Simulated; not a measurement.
# Ru(0001) with 2 thermally displaced layers, 2x2: scattering by thermal displacements, part 2 of 2

Aim: the resistivity of Ru at 180 K from frozen thermal displacements between perfect leads.

unnamed code; plane-wave DFT, PBE, PAW files; ballistic transport by layer matching (Landauer), zero bias; PAW set soft_1.

So far, open channels per spin nearest the Fermi level: step 2 (with 2 displaced layers) 5.16.

## Step 4: With 10 displaced layers

Each atom of 10 layers is moved at random, by amounts drawn from a normal law 0.0304 Å wide in each direction from the Debye model (600 K) at 180 K. A fresh draw is used; the growth of the resistance with length is what counts.

System of this step: Ru(0001) with 10 thermally displaced layers, 2x2. The cell holds 80 atoms: 80 Ru. Its edges and angles: a = 5.412 Å, b = 5.412 Å, c = 42.819 Å, α = 90.0°, β = 90.0°, γ = 120.0°. It derives from Ru. Regions: lead, 40 atoms (40 Ru); scattering region, 40 atoms (40 Ru). The structure is stacked along c, and the current runs across the ab planes.

input.yaml reads:

```yaml
crystal:
  lattice:
    - [5.4116, 0.0, 0.0]
    - [-2.7058, 4.6865830751, 0.0]
    - [0.0, 0.0, 42.819]
  atoms:
    - { symbol: Ru, position: [0.1666666667, 0.3333333333, 0.025] }
    - { symbol: Ru, position: [0.1666666667, 0.8333333333, 0.025] }
    - { symbol: Ru, position: [0.6666666667, 0.3333333333, 0.025] }
    - { symbol: Ru, position: [0.6666666667, 0.8333333333, 0.025] }
    - { symbol: Ru, position: [0.3333333333, 0.1666666667, 0.075] }
    - { symbol: Ru, position: [0.3333333333, 0.6666666667, 0.075] }
    - { symbol: Ru, position: [0.8333333333, 0.1666666667, 0.075] }
    - { symbol: Ru, position: [0.8333333333, 0.6666666667, 0.075] }
    - { symbol: Ru, position: [0.1666666667, 0.3333333333, 0.125] }
    - { symbol: Ru, position: [0.1666666667, 0.8333333333, 0.125] }
    - { symbol: Ru, position: [0.6666666667, 0.3333333333, 0.125] }
    - { symbol: Ru, position: [0.6666666667, 0.8333333333, 0.125] }
    - { symbol: Ru, position: [0.3333333333, 0.1666666667, 0.175] }
    - { symbol: Ru, position: [0.3333333333, 0.6666666667, 0.175] }
    - { symbol: Ru, position: [0.8333333333, 0.1666666667, 0.175] }
    - { symbol: Ru, position: [0.8333333333, 0.6666666667, 0.175] }
    - { symbol: Ru, position: [0.1666666667, 0.3333333333, 0.225] }
    - { symbol: Ru, position: [0.1666666667, 0.8333333333, 0.225] }
    - { symbol: Ru, position: [0.6666666667, 0.3333333333, 0.225] }
    - { symbol: Ru, position: [0.6666666667, 0.8333333333, 0.225] }
    - { symbol: Ru, position: [0.3301104933, 0.1685910381, 0.2749882193] }
    - { symbol: Ru, position: [0.32981219, 0.6619098665, 0.2752745127] }
    - { symbol: Ru, position: [0.8347590663, 0.1660644552, 0.2748428545] }
    - { symbol: Ru, position: [0.824552121, 0.6635179512, 0.275855203] }
    - { symbol: Ru, position: [0.1609357634, 0.3240091373, 0.3259459321] }
    - { symbol: Ru, position: [0.1764673354, 0.8469863536, 0.3250443123] }
    - { symbol: Ru, position: [0.659391014, 0.3239576661, 0.325938415] }
    - { symbol: Ru, position: [0.6784201804, 0.8280165503, 0.324541306] }
    - { symbol: Ru, position: [0.3339883788, 0.1612889366, 0.3748082122] }
    - { symbol: Ru, position: [0.3319927703, 0.6679098879, 0.3757760722] }
    - { symbol: Ru, position: [0.8364327657, 0.1726179856, 0.3747023579] }
    - { symbol: Ru, position: [0.8282477872, 0.6528184541, 0.3739721909] }
    - { symbol: Ru, position: [0.1692197443, 0.3295112323, 0.425411078] }
    - { symbol: Ru, position: [0.1739904411, 0.841897069, 0.4255754938] }
    - { symbol: Ru, position: [0.6720091597, 0.3326100942, 0.4245050141] }
    - { symbol: Ru, position: [0.6609830838, 0.830172518, 0.4241991102] }
    - { symbol: Ru, position: [0.329963064, 0.1660671434, 0.4751783575] }
    - { symbol: Ru, position: [0.3252031952, 0.6542079395, 0.4749487616] }
    - { symbol: Ru, position: [0.838109057, 0.1736902701, 0.4754096242] }
    - { symbol: Ru, position: [0.8273799543, 0.6619791296, 0.4764252306] }
    - { symbol: Ru, position: [0.1768411639, 0.3451946487, 0.5265094764] }
    - { symbol: Ru, position: [0.1633257876, 0.835828529, 0.5253247759] }
    - { symbol: Ru, position: [0.6715602402, 0.3368429617, 0.5251432283] }
    - { symbol: Ru, position: [0.6627778562, 0.8236023963, 0.5248827538] }
    - { symbol: Ru, position: [0.3295483775, 0.1674832708, 0.5746685755] }
    - { symbol: Ru, position: [0.3394548704, 0.6719714084, 0.5752188194] }
    - { symbol: Ru, position: [0.8354076453, 0.1672686356, 0.5746825743] }
    - { symbol: Ru, position: [0.8308056515, 0.6634566162, 0.5752750283] }
    - { symbol: Ru, position: [0.1686281916, 0.3370980643, 0.6240581754] }
    - { symbol: Ru, position: [0.1691762511, 0.8283937331, 0.6244794973] }
    - { symbol: Ru, position: [0.6637348668, 0.3296845745, 0.6252063668] }
    - { symbol: Ru, position: [0.6599830504, 0.8264068647, 0.6244004449] }
    - { symbol: Ru, position: [0.3408353197, 0.1669533056, 0.6741723854] }
    - { symbol: Ru, position: [0.3283417791, 0.6565895837, 0.6762685508] }
    - { symbol: Ru, position: [0.8263331433, 0.1697673073, 0.6753853541] }
    - { symbol: Ru, position: [0.8261728835, 0.6686114068, 0.6757068546] }
    - { symbol: Ru, position: [0.1701344438, 0.3350238046, 0.7256727759] }
    - { symbol: Ru, position: [0.1686585787, 0.8355121909, 0.7249101794] }
    - { symbol: Ru, position: [0.6671619098, 0.3272364613, 0.7255612487] }
    - { symbol: Ru, position: [0.6603007188, 0.8262697195, 0.7252589101] }
    - { symbol: Ru, position: [0.3333333333, 0.1666666667, 0.775] }
    - { symbol: Ru, position: [0.3333333333, 0.6666666667, 0.775] }
    - { symbol: Ru, position: [0.8333333333, 0.1666666667, 0.775] }
    - { symbol: Ru, position: [0.8333333333, 0.6666666667, 0.775] }
    - { symbol: Ru, position: [0.1666666667, 0.3333333333, 0.825] }
    - { symbol: Ru, position: [0.1666666667, 0.8333333333, 0.825] }
    - { symbol: Ru, position: [0.6666666667, 0.3333333333, 0.825] }
    - { symbol: Ru, position: [0.6666666667, 0.8333333333, 0.825] }
    - { symbol: Ru, position: [0.3333333333, 0.1666666667, 0.875] }
    - { symbol: Ru, position: [0.3333333333, 0.6666666667, 0.875] }
    - { symbol: Ru, position: [0.8333333333, 0.1666666667, 0.875] }
    - { symbol: Ru, position: [0.8333333333, 0.6666666667, 0.875] }
    - { symbol: Ru, position: [0.1666666667, 0.3333333333, 0.925] }
    - { symbol: Ru, position: [0.1666666667, 0.8333333333, 0.925] }
    - { symbol: Ru, position: [0.6666666667, 0.3333333333, 0.925] }
    - { symbol: Ru, position: [0.6666666667, 0.8333333333, 0.925] }
    - { symbol: Ru, position: [0.3333333333, 0.1666666667, 0.975] }
    - { symbol: Ru, position: [0.3333333333, 0.6666666667, 0.975] }
    - { symbol: Ru, position: [0.8333333333, 0.1666666667, 0.975] }
    - { symbol: Ru, position: [0.8333333333, 0.6666666667, 0.975] }
kpoints:
  mp_grid: { grid: [5, 5, 1] }
hamiltonian:
  xc: pbe
  pseudopotentials: { kind: paw, paw: { folder: soft_1 } }
scf:
  occupations: { method: fermi_dirac, width: 0.1 }
output:
  transmission:
    leads: [[0, 8]]
    kmesh: [10, 10]
    e_range: [-0.05, 0.05]
    de: 0.05
  write_potential: true
  write_density: true
  volumetric_format: npy
```

The run is started by

```
dft run input.yaml --threads 4 --pin off --max-ram 15360MiB --backend cpu --events-out ev --progress --plain --runs-dir out
```

Numbers of over 12 decimals in the logs are rounded to 6 here.

The log of the run:

```text
[...]
Crystal: 80 atoms, lattice volume = 1085.972 Å³
Basis set: ecut = 420 eV, 21185 PW (Γ)
Bands: 768, of which v1, the nominal top of the filled ones, is band 640 counted from 1 (639 counted from 0)
Symmetry: 1 space group operations
[...]
k-points: 13 of 25 (time reversal used)
[...]
SCF iter   1: F=—  HF=-470347.891432 eV  |F-HF|=—  |Δ(HF+E_count)|=         —  Δρ=1.22e-1  dr2=1.56e2  ethr=3.10e-3  ⟨swp⟩=5.0  Hψ=32532  notcnv=0  defer=24
[...]
SCF iter   9: F=-470298.407836 eV  HF=-470298.407836 eV  |F-HF|=1.08e-8  |Δ(HF+E_count)|=   5.36e-9  Δρ=7.21e-7  dr2=1.32e-8  ethr=7.81e-12  ⟨swp⟩=2.0  Hψ=18210  notcnv=0
SCF 1 converged in 9 iterations: F = -470298.407836 eV  dr2 = 1.32e-8
[...]
transmission: 422 of 4212 steps passed
transmission: 845 of 4212 steps passed
[...]
transmission: 4212 of 4212 steps passed
SCF converged after 9 iterations
Free energy (F): -470298.407836 eV
[...]
Internal energy: -470295.847356 eV  (E = F + TS)
E sigma→0 (E₀):  -470297.127596 eV
Entropy (-TS):   -2.560479 eV (-32.006 meV/atom)
Fermi energy:    23.359202 eV
[...]
--- Band table (eV; the first three rows and the last of 13) ---
  k-point 0: bands = [... 636 lower, 24.2412, 24.2499, 24.3820, 24.3836, 24.3897, 24.4034, 24.4123, 24.4151, ... 124 higher]
  k-point 1: bands = [... 636 lower, 23.5975, 23.6097, 23.6294, 23.8161, 23.8236, 23.8307, 23.8355, 23.8751, ... 124 higher]
  k-point 2: bands = [... 636 lower, 23.1379, 23.1455, 23.1521, 23.1701, 23.1871, 23.1987, 23.2803, 23.2940, ... 124 higher]
  k-point 12: bands = [... 636 lower, 23.1705, 23.3003, 23.3229, 23.3301, 23.3389, 23.3486, 23.3626, 23.3788, ... 124 higher]
--- Transmission ---
  basis      : 223 plane waves across, 81 finite elements along
  points     : 52, standing for a mesh of 10 x 10
[...]
channels       : 5.280000e0 a spin
[...]
junction   : crystal 0 to crystal 0, 0.70 to 39.24 Å
    transmission   : 4.631965e0 a spin
[...]
```

Run time: 29 min. Hardware: 4 threads of Arm Neoverse V1, shared host; peak memory 8.4 GiB.

This step gave:

```
free energy                                   : -470298.4078 eV
energy at zero smearing                       : -470297.1276 eV
Fermi energy                                  : 23.36 eV
transmission per spin nearest the Fermi level : 4.632
step of the lead's potential                  : 2.6 meV
```

Per spin. Table of transmission, zone mean by energy, zero at the Fermi level:

```csv
energy (eV),"transmission, zone mean"
-0.0500,4.64
0.0000,4.63
0.0500,4.87
```

Over the solved energies the transmission per spin lies between 4.63 and 4.87, out of 5.44 channels of the lead on average (up to 5.88).

## Step 5: Resistance against length

This step: plane-wave DFT, PBE, PAW files; ballistic transport by layer matching (Landauer), zero bias; resistivity from the slope of the area resistance; PAW set soft_1.

This step gave:

| Item | Value |
| --- | --- |
| resistivity | 4.659 µΩ cm |
| intercept | -0.004447 fΩ m² |
| scatter about the fit | 0.003722 fΩ m² |

Resistance, by row:

| run | length (Å) | T | channels N | RA (fΩ m²) |
| --- | --- | --- | --- | --- |
| n2 | 4.282 | 5.211 | 5.32 | 0.01287 |
| n6 | 12.85 | 4.991 | 5.5 | 0.06066 |
| n10 | 21.41 | 4.714 | 5.44 | 0.09266 |

Area resistance against length of the displaced region:

```
length of the displaced region (Å)  area resistance (fΩ m²)
                              4.28                   0.0129
                             12.85                   0.0607
                             21.41                   0.0927
```

The area resistance goes from 0.013 to 0.093 fΩ m² between 4.3 and 21.4 Å, a slope of 4.7 µΩ cm.

By hand from the end points: (0.09266 − 0.01287) fΩ m² / (21.41 − 4.28) Å = 4.7 µΩ cm, since 1 fΩ m² per Å is 1000 µΩ cm.

## Step 6: What came out

```json
{
 "resistivity from the slope": "4.66 µΩ cm",
 "area resistance over 4.28 Å": "0.0129 fΩ m²",
 "area resistance over 12.8 Å": "0.0607 fΩ m²",
 "area resistance over 21.4 Å": "0.0927 fΩ m²"
}
```

The slope gives 4.7 µΩ cm. The points scatter by 0.0037 fΩ m² about the line, with one random draw a length in a 2x2 cell, so the slope is a rough value. The mean square of the displacements drawn is 0.69, 0.93 and 0.79 of the nominal one at the three lengths; with each resistance scaled back by that, the slope is 5.7 µΩ cm, the value used below. The lead's own channel count moves between the runs (5.32, 5.5 and 5.44), which shifts RA and the slope too. Read with a model of isotropic scattering on a spherical Fermi surface and the lead's 1.6×10¹⁵ S/m², this slope means a mean free path near 93 Å; over these lengths the model's slope is 1.15 times its bulk resistivity, which would be 5.0 µΩ cm. This far under the Debye temperature the model doesn't describe a real metal: frozen displacements count zero-point motion as scattering and turn electrons through all angles, while in the metal the short-wave phonons freeze out.

[Logs are printed without paths, hosts, clocks, repeated set-up lines and the standing remarks that a program may print on its own settings, such as how far it seeks lower states.]

[Hosts, paths, dates, database ids (printed as entryN), source tags and the programs' standing remarks are cut or masked in the printed files.]
